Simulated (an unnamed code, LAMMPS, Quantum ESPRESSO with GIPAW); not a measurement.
# Melt-quench, DFT and GIPAW on a model phosphate glass

Which local units give which NMR lines? A small periodic model is made and every site computed. The system is a phosphate glass of 29 atoms, P4K10O15.

This is a report of a sequence of runs, with most program output left out.

## 1. Melt and quench

A glass has no crystal structure to start from, so one is made by melting and cooling.

2 P2O5 and 5 K2O are placed at random in a cube, melted at 2200 K and cooled at 100 K/ps under a pair potential with partial charges, then annealed from 600 K and put through a short minimisation. The parameters are a working set for making starting structures, not a validated force field for this composition.

glass.data

```
glass

29 atoms
3 atom types

0 7.7805 xlo xhi
0 7.7805 ylo yhi
0 7.7805 zlo zhi

Masses

1 30.974 # P
2 39.098 # K
3 15.999 # O

Atoms # charge

1 1 3.0000 3.5640 6.5653 2.1294
2 1 3.0000 0.9186 0.9604 4.7148
3 1 3.0000 4.4972 6.0276 4.9639
4 1 3.0000 0.4077 0.7557 2.3864
5 2 0.6000 1.0949 1.4848 7.5482
6 2 0.6000 1.4068 3.0522 1.6837
7 2 0.6000 0.8678 6.0021 3.2739
8 2 0.6000 0.9682 5.2555 1.6644
9 2 0.6000 4.8990 5.1525 3.4284
10 2 0.6000 1.0598 4.1392 5.6714
11 2 0.6000 2.8173 3.9748 7.0363
12 2 0.6000 5.3178 7.5730 3.3889
13 2 0.6000 2.8744 0.8807 6.9497
14 2 0.6000 3.4196 4.4362 5.1143
15 3 -1.2000 3.9184 6.0827 6.7440
16 3 -1.2000 5.9917 2.7062 0.2744
17 3 -1.2000 6.6990 0.3312 4.5210
18 3 -1.2000 3.7978 2.2961 0.7949
19 3 -1.2000 3.0516 4.6071 0.9767
20 3 -1.2000 7.4300 3.0169 3.5608
21 3 -1.2000 2.1772 1.3109 2.1840
22 3 -1.2000 5.0902 4.5317 0.9509
23 3 -1.2000 0.2048 6.6068 7.1489
24 3 -1.2000 3.7671 2.2184 3.4463
25 3 -1.2000 2.2847 7.1277 4.1723
26 3 -1.2000 6.8673 5.0783 6.5780
27 3 -1.2000 7.0010 5.2424 2.6366
28 3 -1.2000 5.6612 1.7660 3.1467
29 3 -1.2000 2.6595 3.9549 2.6349
```

in.glass

```
units metal
atom_style charge
boundary p p p
read_data glass.data
pair_style hybrid/overlay coul/dsf 0.25 8.0 pedone 5.5
pair_coeff * * coul/dsf
pair_coeff 1 1 pedone 0 1 1 20 # P-P
pair_coeff 1 2 pedone 0 1 1 20 # P-K
pair_coeff 1 3 pedone 0.831326 2.585833 1.80079 1 # P-O
pair_coeff 2 2 pedone 0 1 1 20 # K-K
pair_coeff 2 3 pedone 0.011612 2.062605 3.305308 5 # K-O
pair_coeff 3 3 pedone 0.042395 1.379316 3.618701 22 # O-O
neigh_modify every 1 delay 0 check yes one 4000
minimize 1e-6 1e-6 300 3000
reset_timestep 0
timestep 0.001
velocity all create 2200 145 mom yes rot yes
thermo_style custom step temp pe press vol density
thermo 5000
fix 1 all nvt temp 2200 2200 0.1
run 20000
unfix 1
timestep 0.002
thermo 791
dump 1 all custom 1900 quench.dump id type xs ys zs
dump_modify 1 sort id
fix 2 all nvt temp 2200 300 0.1
run 9500
unfix 2
undump 1
thermo 2500
fix 3 all npt temp 600 300 0.1 iso 1.0 1.0 1.0
run 15000
unfix 3
fix 4 all box/relax iso 0.0
minimize 1e-10 1e-8 2000 20000
write_dump all custom final.dump id type xs ys zs modify sort id
```

On the command line:

```console
lmp -in in.glass -log none -nocite
```

## 2. DFT relaxation

Shieldings move by ppm for hundredths of an ångström, so the atoms must first be relaxed by DFT. The volume is held at that of the quench.

This step: DFT, PBE, plane-wave PAW, default files, scalar-relativistic, relaxation (unnamed code).

input.yaml

```yaml
crystal:
  lattice:
    - [7.8985227003, 0.0, 0.0]
    - [0.0, 7.8985227003, 0.0]
    - [0.0, 0.0, 7.8985227003]
  atoms:
    - { symbol: P, position: [0.420821, 0.329066, 0.785682] }
    - { symbol: P, position: [0.513606, 0.708969, 0.859061] }
    - { symbol: P, position: [0.904376, 0.26716, 0.086692] }
    - { symbol: P, position: [0.203278, 0.726216, 0.368436] }
    - { symbol: K, position: [0.078081, 0.619386, 0.830576] }
    - { symbol: K, position: [0.549613, 0.049976, 0.235925] }
    - { symbol: K, position: [0.22104, 0.998201, 0.043335] }
    - { symbol: K, position: [0.890765, 0.429559, 0.606974] }
[... 17 atom lines left out ...]
    - { symbol: O, position: [0.088336, 0.289285, 0.136442] }
    - { symbol: O, position: [0.52861, 0.28299, 0.634503] }
    - { symbol: O, position: [0.25039, 0.913568, 0.36808] }
    - { symbol: O, position: [0.463095, 0.517687, 0.834086] }
  symmetry: { detect: false }
kpoints:
  mp_grid: { grid: [1, 1, 1] }
scf:
  occupations: { method: fermi_dirac, width: 0.05 }
hamiltonian:
  xc: pbe
output:
  forces: true
  stress: true
relax:
  f_tol: 0.04
  max_steps: 100
  escape_saddle: false
```

On the command line:

```console
dft run input.yaml --threads 4 --pin off --max-ram 8192MiB --backend cpu --events-out ev --progress --plain --runs-dir out
```

It took 52 s on 4 threads of AMD EPYC 7R43, shared host; peak memory 0.57 GiB.

The steps of the relaxation (22 of 32):

```csv
step,energy less that of the first step (eV),largest force component (eV/Å)
1,0.0000,2.6553
2,-1.6490,1.4463
4,-2.7089,0.5036
5,-2.8931,0.5485
7,-3.1929,0.2721
8,-3.3010,0.2020
10,-3.5004,0.2396
11,-3.5895,0.2440
13,-3.7604,0.2302
14,-3.8324,0.1931
16,-3.9826,0.2333
17,-4.0576,0.1683
19,-4.2302,0.2843
20,-4.2941,0.3222
22,-4.5068,0.5149
23,-4.6395,0.5870
25,-4.9345,0.8916
26,-5.1153,0.5544
28,-5.1821,0.2496
29,-5.2196,0.1337
31,-5.2294,0.0435
32,-5.2299,0.0201
```

Relaxation step 28 was tried and not accepted.

The atoms that moved most (Å):

```csv
atom,dx,dy,dz,length
O20,-2.082,1.006,1.524,2.770
K11,-2.259,0.300,0.292,2.297
O21,-1.793,0.718,-0.524,2.001
K6,1.445,-0.645,-0.523,1.666
K14,-1.577,0.522,-0.049,1.661
P4,-1.395,0.645,0.550,1.632
O28,-1.334,0.650,0.385,1.533
K9,1.061,0.367,0.468,1.216
```

The relaxed structure:

```cif
data_structure
_symmetry_space_group_name_H-M 'P 1'
_symmetry_Int_Tables_number 1
_cell_length_a 7.8985
_cell_length_b 7.8985
_cell_length_c 7.8985
_cell_angle_alpha 90.000
_cell_angle_beta 90.000
_cell_angle_gamma 90.000
_cell_volume 492.76
loop_
_atom_site_label
_atom_site_type_symbol
_atom_site_fract_x
_atom_site_fract_y
_atom_site_fract_z
_atom_site_occupancy
P1 P 0.48900 0.34085 0.69759 1
P2 P 0.54393 0.69220 0.90957 1
P3 P 0.99076 0.22428 0.01773 1
P4 P 0.02672 0.80789 0.43802 1
K5 K 0.17115 0.56970 0.89016 1
K6 K 0.73250 0.96833 0.16968 1
K7 K 0.25866 0.93856 0.12963 1
K8 K 0.83533 0.54801 0.66047 1
K9 K 0.21626 0.04428 0.72423 1
K10 K 0.84068 0.58472 0.15299 1
K11 K 0.40224 0.67016 0.47838 1
K12 K 0.49660 0.33204 0.13531 1
K13 K 0.78243 0.03134 0.69844 1
K14 K 0.07548 0.32339 0.40715 1
O15 O 0.85147 0.26455 0.15364 1
O16 O 0.11048 0.69619 0.29607 1
O17 O 0.49737 0.66757 0.09858 1
O18 O 0.50503 0.18655 0.81192 1
O19 O 0.30865 0.38350 0.64139 1
O20 O 0.08804 0.74378 0.61315 1
O21 O 0.82884 0.79125 0.42500 1
O22 O 0.95405 0.32426 0.85284 1
O23 O 0.98960 0.03141 0.97702 1
O24 O 0.72505 0.75686 0.89098 1
O25 O 0.41162 0.79160 0.81148 1
O26 O 0.16898 0.27606 0.08942 1
O27 O 0.61165 0.34569 0.54697 1
O28 O 0.08155 0.99584 0.41686 1
O29 O 0.54851 0.49758 0.83239 1
```

## 3. Electric field gradients

Quadrupolar couplings follow from the ground-state density, with its shape near the nuclei restored by PAW, so they come from a single point.

This step: DFT, PBE, plane waves, default PAW files, scalar-relativistic, field gradients, on the relaxed atoms.

input.yaml

```yaml
crystal:
  lattice:
    - [7.8985227, 0.0, 0.0]
    - [0.0, 7.8985227, 0.0]
    - [0.0, 0.0, 7.8985227]
  atoms:
    - { symbol: P, position: [0.4889988, 0.3408511, 0.69758977] }
    - { symbol: P, position: [0.54393142, 0.69219918, 0.90957011] }
[... 21 atom lines left out ...]
    - { symbol: O, position: [0.72505283, 0.75686073, 0.89098094] }
    - { symbol: O, position: [0.41162352, 0.79159667, 0.81147836] }
    - { symbol: O, position: [0.16898492, 0.27605671, 0.08941524] }
    - { symbol: O, position: [0.61165109, 0.34568628, 0.54696507] }
    - { symbol: O, position: [0.08155417, 0.9958415, 0.41686337] }
    - { symbol: O, position: [0.54850688, 0.49757761, 0.83238861] }
  symmetry: { detect: false }
kpoints:
  mp_grid: { grid: [2, 2, 2] }
scf:
  occupations: { method: fixed }
hamiltonian:
  xc: pbe
  pseudopotentials: { kind: paw, frozen_core: stored }
output:
  forces: true
  stress: true
  efg: { quadrupole_moments_barn: { K: 0.0603, O: -0.02558 } }
```

On the command line:

```console
dft run input.yaml --threads 2 --pin off --max-ram 5120MiB --backend cpu --events-out ev --progress --plain --runs-dir out
```

Wall time 18 s (2 threads of Intel Xeon at 2.30GHz, shared host); peak memory 1.1 GiB.

The largest coupling is 9.1 MHz, on O29 (bridging P-O-P).

## 4. The SCF step for GIPAW

The magnetic response is built on the occupied wave functions of its own program, converged tightly since errors pass straight into the currents. One k-point at (¼, ¼, ¼) stands for the zone, which converges faster than Γ at the same cost.

A patched development version of Quantum ESPRESSO. The PAW files were made with ld1.x from the pslibrary 1.0.0 recipes, with GIPAW reconstruction switched on.

scf.in

```
&control
  calculation = 'scf'
  prefix = 'x'
  outdir = './tmp/'
  pseudo_dir = './'
/
&system
  ibrav = 0
  nat = 29
  ntyp = 3
  ecutwfc = 50
  ecutrho = 330
  nbnd = 100
  nosym = .true.
/
&electrons
  conv_thr = 1.0d-09
  mixing_beta = 0.7
  electron_maxstep = 100
/
ATOMIC_SPECIES
  P 30.974 P.pbe-n-kjpaw_psl.1.0.0-gipaw.UPF
  K 39.098 K.pbe-spn-kjpaw_psl.1.0.0-gipaw.UPF
  O 15.999 O.pbe-n-kjpaw_psl.1.0.0-gipaw.UPF
CELL_PARAMETERS angstrom
  7.89852270 0.00000000 0.00000000
  0.00000000 7.89852270 0.00000000
  0.00000000 0.00000000 7.89852270
ATOMIC_POSITIONS crystal
  P 0.48899880 0.34085110 0.69758977
  P 0.54393142 0.69219918 0.90957011
  P 0.99076225 0.22428398 0.01773239
  P 0.02672036 0.80788986 0.43802471
  K 0.17114867 0.56970052 0.89015603
  K 0.73249994 -0.03166852 0.16968044
  K 0.25865859 0.93855874 0.12963015
  K 0.83533312 0.54801048 0.66047228
[... 17 atom lines left out ...]
  O 0.16898492 0.27605671 0.08941524
  O 0.61165109 0.34568628 0.54696507
  O 0.08155417 0.99584150 0.41686337
  O 0.54850688 0.49757761 0.83238861
K_POINTS crystal
  1
  0.25 0.25 0.25 1
```

On the command line:

```console
mpirun -np 4 pw.x -in scf.in > scf.out
```

## 5. Magnetic response

Linear response to a magnetic field of long wavelength gives the induced current, and from it the shielding tensor of every atom at once.

nmr.in

```
&inputgipaw
  job = 'nmr'
  prefix = 'x'
  tmp_dir = './tmp/'
  restart_mode = 'from_scratch'
  verbosity = 'low'
  q_gipaw = 0.01
  spline_ps = .true.
  conv_threshold = 1.0d-12
  use_nmr_macroscopic_shape = .true.
  pawproj(1) = .true.
  pawproj(2) = .true.
  pawproj(3) = .true.
/
```

On the command line:

```console
mpirun -np 4 gipaw.x -in nmr.in > nmr.out
```

This build of gipaw.x prints that it isn't audited and that its numbers are no references by themselves.

The f-sum rule, a check on cutoff and mesh, is missed by at most 0.035 electrons on its diagonal, or 0.001 an atom. Its off-diagonal terms don't vanish on a single k-point.

## 6. NMR parameters atom by atom

A spectrum shows classes of sites and no single atoms, so each atom is labelled by its neighbours.

To turn shieldings into shifts, lines fitted to measured solids are used. 31P: δ = (280.7 − σ) / 1.331, zero at 85 % H3PO4, fitted to 6 measured sites in AlPO4, BPO4, CaHPO4·2H2O, GaPO4, Li3PO4 and NH4H2PO4, with a scatter of 1.1 ppm (standard error over the points kept). Those crystals were relaxed in atoms and cell by the unnamed code on the PAW set used for this model (soft_2). The σ that goes into the line is σ_iso plus the shape term of a spherical sample, 8.4 ppm here.

The shape term of the log (8.42 ppm) is taken off the shieldings. Neighbours count within bond cut-offs, each next neighbour once, also across a shared edge; Qn counts bridges to any network cation, and angles are those at anions between two network cations; modifiers count anions within a fixed reach (Li 2.6, Na and Ca 3.0, Sr 3.2, Ba 3.4, K 3.45 Å to O), and bonds to H stay out of an anion's mean; (×n) marks like atoms. Qn is a tetrahedron with n bridging anions; a number in brackets is a coordination number. C_Q is for 17O and 39K.

| atom | surroundings | further | mean bond (Å) | bridge angle (°) | σ_iso (ppm) | span (ppm) | δ_iso (ppm) | C_Q (MHz) | η_Q |
| --- | --- | --- | --- | --- | --- | --- | --- | --- | --- |
| P1 | Q1 | next 1 P | 1.571 | 154 | 273.7 | 174.7 | -1.0 | - | - |
| P2 | Q1 | next 1 P | 1.562 | 154 | 277.6 | 161.6 | -3.9 | - | - |
| P3 | Q0 | - | 1.562 | - | 266.5 | 25.9 | 4.4 | - | - |
| P4 | Q0 | - | 1.563 | - | 262.1 | 23.3 | 7.7 | - | - |
| K5 | K[8] | - | 2.879 | - | 1163.4 | 61.1 | - | -5.55 | 0.72 |
| K6 | K[6] | - | 2.816 | - | 1155.9 | 88.8 | - | 6.08 | 0.57 |
| K7 | K[6] | - | 2.752 | - | 1158.0 | 58.4 | - | 5.50 | 0.62 |
| K8 | K[6] | - | 2.594 | - | 1110.1 | 54.3 | - | -6.43 | 0.71 |
| K9 | K[8] | - | 2.853 | - | 1143.1 | 49.9 | - | -3.40 | 0.43 |
| K10 | K[6] | - | 2.754 | - | 1121.8 | 100.8 | - | 5.36 | 0.33 |
| K11 | K[7] | - | 2.929 | - | 1192.7 | 30.3 | - | 2.80 | 0.06 |
| K12 | K[6] | - | 2.852 | - | 1196.9 | 57.0 | - | -2.96 | 0.79 |
| K13 | K[8] | - | 2.956 | - | 1182.1 | 51.4 | - | -2.18 | 0.95 |
| K14 | K[5] | - | 2.736 | - | 1176.0 | 58.9 | - | 5.14 | 0.99 |
| O15 | non-bridging P-O | near 4 K | 1.570 | - | 97.5 | - | - | -5.59 | 0.12 |
| O16 | non-bridging P-O | near 5 K | 1.573 | - | 96.9 | - | - | -5.24 | 0.03 |
| O17 | non-bridging P-O | near 6 K | 1.550 | - | 119.3 | - | - | -5.27 | 0.22 |
| O18 | non-bridging P-O | near 3 K | 1.522 | - | 116.1 | - | - | -5.38 | 0.19 |
| O19 | non-bridging P-O | near 4 K | 1.530 | - | 113.0 | - | - | -5.17 | 0.29 |
| O20 | non-bridging P-O | near 5 K | 1.551 | - | 99.8 | - | - | -5.06 | 0.10 |
| O21 | non-bridging P-O | near 4 K | 1.572 | - | 106.9 | - | - | -5.51 | 0.10 |
| O22 | non-bridging P-O | near 5 K | 1.550 | - | 112.1 | - | - | -5.05 | 0.26 |
| O23 | non-bridging P-O | near 4 K | 1.557 | - | 101.5 | - | - | -5.20 | 0.07 |
| O24 | non-bridging P-O | near 4 K | 1.526 | - | 109.4 | - | - | -5.00 | 0.15 |
| O25 | non-bridging P-O | near 4 K | 1.519 | - | 116.8 | - | - | -4.89 | 0.21 |
| O26 | non-bridging P-O | near 5 K | 1.571 | - | 113.0 | - | - | -5.38 | 0.14 |
| O27 | non-bridging P-O | near 4 K | 1.535 | - | 119.3 | - | - | -5.32 | 0.24 |
| O28 | non-bridging P-O | near 5 K | 1.555 | - | 109.4 | - | - | -5.01 | 0.23 |
| O29 | bridging P-O-P | near 4 K | 1.677 | 154 | 111.9 | - | - | -9.10 | 0.09 |

Gathered by surroundings (P_Q = |C_Q| (1 + η²/3)^½):

| nucleus | surroundings | atoms | scale | mean (ppm) | range (ppm) | mean P_Q (MHz) |
| --- | --- | --- | --- | --- | --- | --- |
| 31P | Q0 | 2 | δ_iso | 6.0 | 4.4 to 7.7 | - |
| 31P | Q1 | 2 | δ_iso | -2.5 | -3.9 to -1.0 | - |
| 17O | non-bridging P-O | 14 | σ_iso | 109.3 | 96.9 to 119.3 | 5.25 |
| 17O | bridging P-O-P | 1 | σ_iso | 111.9 | - | 9.11 |
| 39K | K[6] | 5 | σ_iso | 1148.6 | 1110.1 to 1196.9 | 5.58 |
| 39K | K[8] | 3 | σ_iso | 1162.9 | 1143.1 to 1182.1 | 4.00 |
| 39K | K[5] | 1 | σ_iso | 1176.0 | - | 5.92 |
| 39K | K[7] | 1 | σ_iso | 1192.7 | - | 2.80 |

Simulated spectrum: 31P MAS at 30 kHz, 7.05 T (121.6 MHz), lines broadened by 4 ppm; rigid lattice, with dipolar and J couplings left out.

δ (ppm), intensity and a bar:
```
     24.1       0.00 
     22.9       0.00 
     21.6       0.01 
     20.3       0.01 
     19.0       0.01 
     17.8       0.01 
     16.5       0.01 
     15.2       0.02 
     13.9       0.03 #
     12.7       0.05 #
     11.4       0.11 ###
     10.1       0.30 #########
      8.8       0.63 ###################
      7.6       0.88 ###########################
      6.3       0.91 ###########################
      5.1       0.92 ############################
      5.0       0.92 ############################
      3.7       0.80 ########################
      2.5       0.54 ################
      1.2       0.51 ###############
     -0.1       0.75 #######################
     -1.4       0.97 #############################
     -2.3       1.00 ##############################
     -2.6       1.00 ##############################
     -3.9       0.92 ###########################
     -5.2       0.61 ##################
     -6.5       0.28 ########
     -7.8       0.10 ###
     -9.0       0.04 #
    -10.3       0.03 #
    -11.6       0.02 
    -12.9       0.01 
    -14.1       0.01 
    -15.4       0.01 
    -16.7       0.01 
    -18.0       0.01 
    -19.2       0.00 
    -20.4       0.00
```

Well-separated maxima, weaker and overlapping ones left out (ppm: height): 5.1: 0.92, -2.3: 1.00.

## 7. Results

```json
{
 "non-bridging anions per network cation": "3.50",
 "31P in Q0": "2 atoms, mean δ_iso 6.0 ppm",
 "31P in Q1": "2 atoms, mean δ_iso -2.5 ppm",
 "17O, non-bridging P-O": "14 atoms, mean σ_iso 109.3 ppm, mean P_Q 5.25 MHz",
 "17O, bridging P-O-P": "1 atom, mean σ_iso 111.9 ppm, mean P_Q 9.11 MHz",
 "39K, K with 6 neighbours": "5 atoms, mean σ_iso 1148.6 ppm, mean P_Q 5.58 MHz",
 "39K, K with 8 neighbours": "3 atoms, mean σ_iso 1162.9 ppm, mean P_Q 4.00 MHz",
 "39K, K with 5 neighbours": "1 atom, mean σ_iso 1176.0 ppm, mean P_Q 5.92 MHz",
 "39K, K with 7 neighbours": "1 atom, mean σ_iso 1192.7 ppm, mean P_Q 2.80 MHz"
}
```

What this shows: The 29 atoms fall into 8 classes of surroundings; 31P covers δ_iso -3.9 to 7.7 ppm over Q0 and Q1. The mean 31P shift falls with the number of bridging anions, by 8 ppm per bridge from Q0 to Q1, the order on which Qn assignments rest, though with so few atoms angles weigh in as well. Non-bridging oxygens have smaller couplings than bridging ones (mean P_Q 5.2 against 9.1 MHz), as their bonds to the modifiers are more ionic. The 39K shift (read from the shieldings) falls as the mean bond lengthens (correlation -0.72 over 10 atoms). Over the 5 sites of class K[6], σ_iso rises with the mean bond length, by 2.9 ppm for each 0.01 Å (correlation +0.84; few points, so a rough guide). A cell this small, quenched at 100 K/ps, samples local units but gives no reliable shares of them. Strain and the lack of motion tend to raise the couplings of tetrahedral and modifier sites above measured ones. With so few bridging anions this composition lies at or beyond the edge of glass formation, so the cell is a disordered model more than a glass that can be cast. The cell's shape was held, which leaves principal stresses that differ by up to 3.5 GPa. In tests on four oxide crystals this set-up gave field gradients 4 to 9 % above those of a second PAW code at oxygen, and 6 % below at Al in corundum. The cell is left under a pressure of 3.4 GPa by the relaxation at fixed volume, which shifts bonds, angles and the values that follow them. The response used a single k-point, (¼, ¼, ¼). In tests on three oxide cells of about 25 atoms that left errors of 1 to 3.5 ppm on Si and Al, under 1 ppm on B, Li and H and 5 to 12 ppm on O (r.m.s., against a shifted 2×2×2 mesh); other nuclei were not tested. Spans missed by up to 10 ppm on Si and Al and by tens of ppm on O, so none are given for anions.

[Logs are printed without paths, hosts, clocks, repeated set-up lines and the standing remarks that a program may print on its own settings, such as how far it seeks lower states.]

[Hosts, paths, dates, database ids (printed as entryN), source tags and the programs' standing remarks are cut or masked in the printed files.]

[Where a shifted k mesh is named, it is that of the shielding runs; field gradients and relaxations by the unnamed code can have run on the unshifted mesh.]

[This study's Quantum ESPRESSO runs used a patched development version (8.0dev).]
